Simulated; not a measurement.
# The stack of graphene under Cl-CC-Cl chair, shifted by two thirds of the diagonal under a gate, part 4 of 4

Wanted: Fermi level and gate voltage of the stack of graphene under Cl-CC-Cl chair, shifted by two thirds of the diagonal as it is charged.

Plane-wave DFT, PBE-D3(BJ), built-in PAW.

So far. Step 9 (Gated layer, added electrons -6×10¹³ per cm²): Against the uncharged case this takes -3.56 V.

**12. Relaxing the charged layer, added electrons 6×10¹³ per cm²**

input.yaml

```yaml
crystal:
  lattice:
    - [2.6868951133, 0.0, 0.0]
    - [-1.3434475566, 2.3269194254, 0.0]
    - [0.0, 0.0, 44.490489245]
  atoms:
    - { symbol: C, position: [0.6666666667, 0.3333333333, 0.4191907151] }
    - { symbol: C, position: [0.3333333333, 0.6666666667, 0.4191938192] }
    - { symbol: Cl, position: [0.3333333333, 0.6666666667, 0.4909728134] }
    - { symbol: C, position: [0.3333333333, 0.6666666667, 0.5303274908] }
    - { symbol: C, position: [0.0, 0.0, 0.5413242944] }
    - { symbol: Cl, position: [0.0, 0.0, 0.5808092849] }
  periodic: [true, true, false]
  symmetry: { detect: true }
total_charge: -0.037513
kpoints:
  mp_grid: { grid: [24, 24, 1] }
hamiltonian:
  xc: pbe
  dispersion: d3bj
scf:
  occupations: { method: fermi_dirac, width: 0.05 }
  convergence: { dr2_threshold: 1.0e-09 }
relax:
  f_tol: 0.003
  max_steps: 50
  constraints: [{ site: 3, fix: z }]
external_charges:
  - { charge: 0, barrier: 10, axis: 3, height: 28.34, sigma: 0.25 }
  - { charge: 0.037513, axis: 3, height: 29.84, sigma: 0.33 }
output:
  write_potential: true
  write_density: true
  volumetric_format: npy
```

The run is started by

```console
$ dft run input.yaml --threads 4 --pin off --max-ram 12288MiB --backend cpu --events-out ev --progress --plain --runs-dir out
```

Numbers of over 12 decimals in the logs are rounded to 6 here.

The program printed:

```text
[...]
Crystal: 6 atoms, lattice volume = 278.163 Å³
Basis set: ecut = 420 eV, 5507 PW (Γ), exchange–correlation on 36×36×600 points (8 copies of the dense FFT grid, shifted against one another)
Bands: 22, of which v1, the nominal top of the filled ones, is band 15 counted from 1 (14 counted from 0)
Symmetry: 6 space group operations
[...]
k-points: 61 of 576 (time reversal used)
[...]
SCF iter   1: F=—  HF=-3160.408653 eV  |F-HF|=—  |Δ(HF+E_count)|=         —  Δρ=3.76e-2  dr2=1.14e1  ethr=3.10e-3  ⟨swp⟩=15.0  Hψ=13075  notcnv=0
[...]
SCF iter  12: F=-3159.193731 eV  HF=-3159.193731 eV  |F-HF|=1.49e-8  |Δ(HF+E_count)|=   1.61e-8  Δρ=2.15e-7  dr2=2.33e-10  ethr=3.33e-12  ⟨swp⟩=12.0  Hψ=10665  notcnv=0
SCF 1 converged in 12 iterations: F = -3159.193731 eV  dr2 = 2.33e-10
[...]
relax step   1: F+E_penalty+E_count = -3159.19373070 eV  Δ(F+E_penalty+E_count) = +0.000e0 eV  max|allowed force component| = 1.946e-1 eV/Å  Δτ_max = 0.0000 Å  (12 SCF iters, accepted)
[...]
SCF iter   8: F=-3159.194101 eV  HF=-3159.194101 eV  |F-HF|=5.33e-10  |Δ(HF+E_count)|=   4.26e-9  Δρ=1.63e-7  dr2=6.91e-11  ethr=3.33e-12  ⟨swp⟩=11.8  Hψ=10651  notcnv=0
SCF 2 converged in 8 iterations: F = -3159.194101 eV  dr2 = 6.91e-11
relax step   2: F+E_penalty+E_count = -3159.19410119 eV  Δ(F+E_penalty+E_count) = -3.705e-4 eV  max|allowed force component| = 9.739e-2 eV/Å  Δτ_max = 0.0033 Å  (8 SCF iters, accepted)
SCF iter   1: F=—  HF=-3159.194606 eV  |F-HF|=—  |Δ(HF+E_count)|=         —  Δρ=4.53e-4  dr2=1.32e-3  ethr=2.14e-5  ⟨swp⟩=3.0  Hψ=3511  notcnv=0  defer=114
[...]
SCF iter   8: F=-3159.194361 eV  HF=-3159.194361 eV  |F-HF|=7.87e-9  |Δ(HF+E_count)|=   2.18e-8  Δρ=2.48e-7  dr2=1.52e-10  ethr=3.33e-12  ⟨swp⟩=12.0  Hψ=10856  notcnv=0
SCF 3 converged in 8 iterations: F = -3159.194361 eV  dr2 = 1.52e-10
relax step   3: F+E_penalty+E_count = -3159.19436129 eV  Δ(F+E_penalty+E_count) = -2.601e-4 eV  max|allowed force component| = 2.847e-2 eV/Å  Δτ_max = 0.0052 Å  (8 SCF iters, accepted)
[...]
relax step   4: F+E_penalty+E_count = -3159.19438655 eV  Δ(F+E_penalty+E_count) = -2.527e-5 eV  max|allowed force component| = 3.197e-3 eV/Å  Δτ_max = 0.0018 Å  (7 SCF iters, accepted)
SCF iter   1: F=—  HF=-3159.194423 eV  |F-HF|=—  |Δ(HF+E_count)|=         —  Δρ=4.19e-5  dr2=4.16e-6  ethr=3.59e-7  ⟨swp⟩=2.2  Hψ=3025  notcnv=0  defer=113
[...]
SCF iter   6: F=-3159.194387 eV  HF=-3159.194387 eV  |F-HF|=2.18e-11  |Δ(HF+E_count)|=   2.41e-9  Δρ=2.56e-7  dr2=2.38e-10  ethr=3.33e-12  ⟨swp⟩=12.5  Hψ=11180  notcnv=0
SCF 5 converged in 6 iterations: F = -3159.194387 eV  dr2 = 2.38e-10
relax step   5: F+E_penalty+E_count = -3159.19438679 eV  Δ(F+E_penalty+E_count) = -2.381e-7 eV  max|allowed force component| = 8.792e-4 eV/Å  Δτ_max = 0.0007 Å  (6 SCF iters, accepted)
[...]
SCF converged after 6 iterations
Free energy (F): -3159.194387 eV
[...]
Internal energy: -3159.189446 eV  (E = F + TS)
E sigma→0 (E₀):  -3159.191916 eV
Entropy (-TS):   -0.004941 eV (-0.823 meV/atom)
Fermi energy:    -1.684040 eV
[...]
--- Forces (eV/Å), atoms and charges each counted from 1 ---
  atom   1  C      0.00000000     0.00000000    -0.00087924
  atom   2  C      0.00000000    -0.00000000     0.00069817
  atom   3  Cl    -0.00000000     0.00000000    -0.00008580
  atom   4  C     -0.00000000     0.00000000    -0.03577149
  atom   5  C      0.00000000    -0.00000000    -0.00010227
  atom   6  Cl     0.00000000     0.00000000     0.00013021
  external charge   1     0.00000000     0.00000000     0.05635600
  external charge   2     0.00000000     0.00000000    -0.02035668
  max |Σ_I F_I| component, the external charges' with the atoms': 1.11e-5 eV/Å
--- Band table (eV; the first three rows and the last of 61) ---
  k-point 0: bands = [... 11 lower, -2.6649, -2.6649, -1.7494, -1.6014, -1.6014, 0.9629, 1.5957, 2.0169, ... 3 higher]
  k-point 1: bands = [... 11 lower, -2.8546, -2.6928, -1.8195, -1.6662, -1.6412, 1.0205, 1.6965, 2.0247, ... 3 higher]
  k-point 2: bands = [... 11 lower, -3.3627, -2.7788, -2.2938, -1.7559, -1.5679, 1.1233, 1.7389, 2.2541, ... 3 higher]
  k-point 60: bands = [... 11 lower, -7.7061, -7.5954, -7.5069, -2.4008, -2.3832, 1.2577, 1.7392, 2.5365, ... 3 higher]
--- Relaxed structure (5 steps of the walk, 5 accepted, 0 SCFs on fresh bases) ---
  F+E_penalty+E_count = -3159.19438679 eV   max|allowed force component| = 8.792e-4 eV/Å
  cell:  # Å, volume = 278.1629 Å³
    - [2.686895, -2.8867561574688642e-11, 0.0]
    - [-1.343448, 2.326919, 0.0]
    - [0.0, 0.0, 44.490489245]
  atoms:
    - { symbol: C, position: [0.666667, 0.333333, 0.419153] }
    - { symbol: C, position: [0.333333, 0.666667, 0.419155] }
    - { symbol: Cl, position: [0.333333, 0.666667, 0.490927] }
    - { symbol: C, position: [0.333333, 0.666667, 0.5303274908] }
[...]
```

It took 39 s on 4 threads of Arm Neoverse V1, shared host; peak memory 0.69 GiB.

Relaxation path:

```
step  energy less that of the first step (eV)  largest force component (eV/Å)
   1                                   0.0000                          0.1946
   2                                  -0.0004                          0.0974
   3                                  -0.0006                          0.0285
   4                                  -0.0007                          0.0032
   5                                  -0.0007                          0.0009
```

The run keeps the 6 symmetry operations that it works with, so distortions that break them were not tested.

Final coordinates:

```xyz
6
Lattice="2.6869 0.0000 0.0000 -1.3434 2.3269 0.0000 0.0000 0.0000 44.4905" Properties=species:S:1:pos:R:3
C     1.3434    0.7756   18.6483
C     0.0000    1.5513   18.6484
Cl    0.0000    1.5513   21.8416
C     0.0000    1.5513   23.5945
C     0.0000    0.0000   24.0787
Cl    0.0000    0.0000   25.8434
```

Numbers from this step:

- energy at zero smearing: -3159.1919 eV
- potential beyond the upper barrier and gate, less the barrier, from the Fermi level: -0.9416 eV

The relaxation took 5 steps and lowered the energy by 6.6e-4 eV; the largest force on the free atoms ends at 8.8e-4 eV/Å.

**13. Varying the input**

This step: plane-wave DFT, PBE-D3(BJ), built-in PAW, but for the change named below.

A run with a changed input: it repeats the earlier run at 0.5 × 10¹³ added electrons per cm² with scf.convergence.dr2_threshold from 1e-10 to 1e-05 and magnetization to spin_polarized: true.

input.yaml

```yaml
crystal:
  lattice:
    - [2.6868951133, 0.0, 0.0]
    - [-1.3434475566, 2.3269194254, 0.0]
    - [0.0, 0.0, 44.490489245]
  atoms:
    - { symbol: C, position: [0.6666666667, 0.3333333333, 0.4191907151], spin: 3.0 }
    - { symbol: C, position: [0.3333333333, 0.6666666667, 0.4191938192], spin: 2.0 }
    - { symbol: Cl, position: [0.3333333333, 0.6666666667, 0.4909728134], spin: 1.0 }
    - { symbol: C, position: [0.3333333333, 0.6666666667, 0.5303274908], spin: 1.0 }
    - { symbol: C, position: [0.0, 0.0, 0.5413242944], spin: 1.0 }
    - { symbol: Cl, position: [0.0, 0.0, 0.5808092849], spin: 1.0 }
  periodic: [true, true, false]
  symmetry: { detect: true }
total_charge: -0.003126
kpoints:
  mp_grid: { grid: [114, 114, 1] }
  band_path:
    path: [[0, 0, 0], [0.5, 0, 0], [0.33333333, 0.33333333, 0], [0, 0, 0]]
    npoints: 16
hamiltonian:
  xc: pbe
  dispersion: d3bj
scf:
  occupations: { method: fermi_dirac, width: 0.02585 }
  convergence: { dr2_threshold: 1.0e-05 }
output:
  forces: true
  eigenvalues: true
  write_potential: true
  write_density: true
  volumetric_format: npy
external_charges:
  - { charge: 0, barrier: 10, axis: 3, height: 28.34, sigma: 0.25 }
  - { charge: 0.003126, axis: 3, height: 29.84, sigma: 0.33 }
magnetization:
  spin_polarized: true
```

The program printed:

```text
Warning: scf.convergence.dr2_threshold = 1e-5 eV is looser than this run's default, which is 1e-7 eV or tighter. The error in the forces grows as the threshold's square root, so leave the key out unless less accurate forces are enough
[...]
Crystal: 6 atoms, lattice volume = 278.163 Å³
Basis set: ecut = 420 eV, 5507 PW (Γ), exchange–correlation on 36×36×600 points (8 copies of the dense FFT grid, shifted against one another)
Bands: 26, of which v1, the nominal top of the filled ones, is band 15 counted from 1 (14 counted from 0)
Symmetry: 6 space group operations
[...]
k-points: 1141 of 12996 (time reversal used)
[...]
Starting moments: Σ|m| = 9 μB on 6 of 6 sites
[...]
SCF iter   1: F=—  HF=-3154.407942 eV  |F-HF|=—  |Δ(HF+E_count)|=         —  Δρ=6.05e-2 (↑4.28e-2 ↓6.05e-2)  dr2=1.58e1  dr2_m=6.04e0  M=0.884 μB ∫|m|=0.975 μB  β_m=0.30  ethr=3.10e-3  ⟨swp⟩=17.7  Hψ=625941  notcnv=0  defer=1
[...]
spin=Collinear: LDOS preconditioning applied to the charge; magnetization (m = ρ↑ − ρ↓) channel mixes plain (no charge-response kernel on spin).
SCF iter   2: F=—  HF=-3156.477736 eV  |F-HF|=—  |Δ(HF+E_count)|=    2.07e0  Δρ=4.26e-2 (↑3.20e-2 ↓4.26e-2)  dr2=5.39e0  dr2_m=3.23e0  M=0.556 μB ∫|m|=0.640 μB  β_m=0.30  ethr=3.10e-3  ⟨swp⟩=2.7  Hψ=124047  notcnv=0  defer=9896
[...]
SCF iter   7: F=—  HF=-3159.055697 eV  |F-HF|=—  |Δ(HF+E_count)|=   1.02e-1  Δρ=7.14e-3 (↑6.97e-3 ↓7.14e-3)  dr2=9.12e-3  dr2_m=1.27e-1  M=0.066 μB ∫|m|=0.192 μB  β_m=0.30  ethr=4.53e-5  ⟨swp⟩=2.6  Hψ=89305  notcnv=0  defer=9241
[...]
spin-set hold released at iteration 7 (site moments contracting): the magnetisation degrees of freedom join the quasi-Newton model from the next iteration; the mixer history was flushed
SCF iter   8: F=—  HF=-3159.108376 eV  |F-HF|=—  |Δ(HF+E_count)|=   5.27e-2  Δρ=5.15e-3 (↑5.08e-3 ↓5.15e-3)  dr2=7.19e-3  dr2_m=6.64e-2  M=0.051 μB ∫|m|=0.164 μB  β_m=0.65  ethr=3.04e-5  ⟨swp⟩=2.3  Hψ=98893  notcnv=0  defer=9272
[...]
SCF iter  19: F=-3159.169499 eV  HF=-3159.169499 eV  |F-HF|=8.82e-11  |Δ(HF+E_count)|=   1.54e-9  Δρ=5.58e-8 (↑3.62e-8 ↓5.58e-8)  dr2=1.09e-11  dr2_m=3.84e-12  M=0.000 μB ∫|m|=0.000 μB  ethr=1.00e-12  ⟨swp⟩=11.4  Hψ=369969  notcnv=0
SCF 1 converged in 19 iterations: F = -3159.169499 eV  dr2 = 1.09e-11
[...]
WARN: the starting moments were not kept: the SCF closed with an absolute magnetisation of 2.9e-6 μB, where they sum to 9 μB in size (6 sites). That is at most 0.1 of that sum. Measured as dr2_m measures the in/out step, that magnetisation stands 1.3e-12 eV from none, at or under the dr2_threshold of 1.0e-5 eV: it is no larger than a step whose dr2_m would equal this threshold. The system may hold no moment; this SCF [...]
[...]
SCF converged after 19 iterations
Magnetization: 0.0000 μB (15.0016 up, 15.0016 down)
Absolute magnetization: 0.0000 μB (∫|ρ↑−ρ↓|, with the PAW one-centre terms)
[...]
Per-site moments (μB) at R_I (Å): [(3.447885528532525e-7, 0.639903), (-1.6601973965770298e-7, 0.639903), (-1.0251510035572016e-7, 0.722250), (3.1211672184827944e-7, 0.670974), (-4.006591177599377e-7, 0.670974), (2.6544407151268e-8, 0.724641)]
Free energy (F): -3159.169499 eV
[...]
Internal energy: -3159.168347 eV  (E = F + TS)
E sigma→0 (E₀):  -3159.168923 eV
Entropy (-TS):   -0.001152 eV (-0.192 meV/atom)
Fermi energy:    -3.207794 eV
[...]
--- Forces (eV/Å), atoms and charges each counted from 1 ---
  atom   1  C     -0.00000000     0.00000000     0.00050839
  atom   2  C      0.00000000    -0.00000000    -0.00030814
  atom   3  Cl    -0.00000000     0.00000000     0.01870536
  atom   4  C     -0.00000000     0.00000000    -0.01665164
  atom   5  C      0.00000000    -0.00000000     0.00500595
  atom   6  Cl     0.00000000     0.00000000    -0.04727794
  external charge   1     0.00000000     0.00000000     0.04015760
  external charge   2     0.00000000     0.00000000    -0.00014119
  max |Σ_I F_I| component, the external charges' with the atoms': 1.60e-6 eV/Å
--- Band table (eV; the first three rows and the last of 2282) ---
  k-point 0 ↑: bands = [... 11 lower, -4.1413, -4.1413, -3.0736, -3.0736, -3.0293, -0.3398, 0.1311, 0.5584, ... 7 higher]
  k-point 1 ↑: bands = [... 11 lower, -4.1498, -4.1425, -3.0865, -3.0754, -3.0226, -0.3370, 0.1367, 0.5578, ... 7 higher]
  k-point 2 ↑: bands = [... 11 lower, -4.1753, -4.1461, -3.1175, -3.0808, -3.0099, -0.3289, 0.1530, 0.5566, ... 7 higher]
  k-point 1140 ↓: bands = [... 11 lower, -9.1272, -9.0574, -9.0095, -3.9483, -3.9316, -0.0304, 0.2697, 1.0831, ... 7 higher]
```

The job ended after 19 min (4 threads; peak memory 10 GiB).

```
                                                                                quantity  this run  earlier run  difference
potential beyond the upper barrier and gate, less the barrier, from the Fermi level (eV)     2.133        2.133           0
```

Nothing in the table moves by 0.01 in its unit. The run took 19 SCF cycles against 13.

The change did no harm here.

**14. A changed input**

This step: plane-wave DFT, PBE-D3(BJ), built-in PAW.

An input spoilt on purpose, to show how the run answers: it repeats the earlier run at 0.5 × 10¹³ added electrons per cm² with accuracy to [1, 2], and scf.max_iter set to 75.

input.yaml, the sections that differ from step 13:

```yaml
crystal:
  lattice:
    - [2.6868951133, 0.0, 0.0]
    - [-1.3434475566, 2.3269194254, 0.0]
    - [0.0, 0.0, 44.490489245]
  atoms:
    - { symbol: C, position: [0.6666666667, 0.3333333333, 0.4191907151] }
    - { symbol: C, position: [0.3333333333, 0.6666666667, 0.4191938192] }
    - { symbol: Cl, position: [0.3333333333, 0.6666666667, 0.4909728134] }
    - { symbol: C, position: [0.3333333333, 0.6666666667, 0.5303274908] }
    - { symbol: C, position: [0.0, 0.0, 0.5413242944] }
    - { symbol: Cl, position: [0.0, 0.0, 0.5808092849] }
  periodic: [true, true, false]
  symmetry: { detect: true }
scf:
  occupations: { method: fermi_dirac, width: 0.02585 }
  convergence: { dr2_threshold: 1.0e-10 }
  max_iter: 75
accuracy: [1, 2]
# total_charge, kpoints, hamiltonian, output, external_charges: as in step 13
# magnetization: removed
```

The program printed:

```text
Error: YAML parse error: error: line 37 column 11: expected string scalar
  --> <input>:37:11
   |
35 |   - { charge: 0, barrier: 10, axis: 3, height: 28.34, sigma: 0.25 }
36 |   - { charge: 0.003126, axis: 3, height: 29.84, sigma: 0.33 }
37 | accuracy: [1, 2]
   |           ^ expected string scalar
```

The job ended after 0.02 s (4 threads; peak memory 0.023 GiB).

The input was rejected at the start.

The program's message: “Error: YAML parse error: error: line 37 column 11: expected string scalar”

The fault put into the input: a value of the wrong type.

**15. Outcome**

| Quantity | Value |
| --- | --- |
| gap with uncharged gates | none |
| gate voltage at 6×10¹³ holes per cm² | -3.56 V |
| gate voltage at 6×10¹³ electrons per cm² | +3.46 V |
| total capacitance near 4×10¹³ holes per cm² | 2.70 µF/cm² |

Putting 6×10¹³ holes per cm² on the layer takes -3.56 V on the gate; how far the Fermi level moves against the bands is taken for single layers without spin and with an even electron count alone. Plates 4 Å apart would give 2.21 µF/cm² in vacuum; the computed total runs from 2.7 to 2.82 µF/cm². A value over that of the plates means that the screening charge has its centre outside the outer atoms; a low density of states works the other way. Few carriers sample few k-points, so the slopes at the lowest densities depend on the mesh and on the temperature. The gates are charged sheets behind model barriers, not atoms.

[Logs are printed without paths, hosts, clocks, repeated set-up lines and the standing remarks that a program may print on its own settings, such as how far it seeks lower states.]

[Hosts, paths, dates, database ids (printed as entryN), source tags and the programs' standing remarks are cut or masked in the printed files.]

[Maps of the electrostatic potential energy from the program leave out the sawtooth potential of an applied field or a dipole correction, so their vacuum need not be flat; planar profiles and work functions include it.]
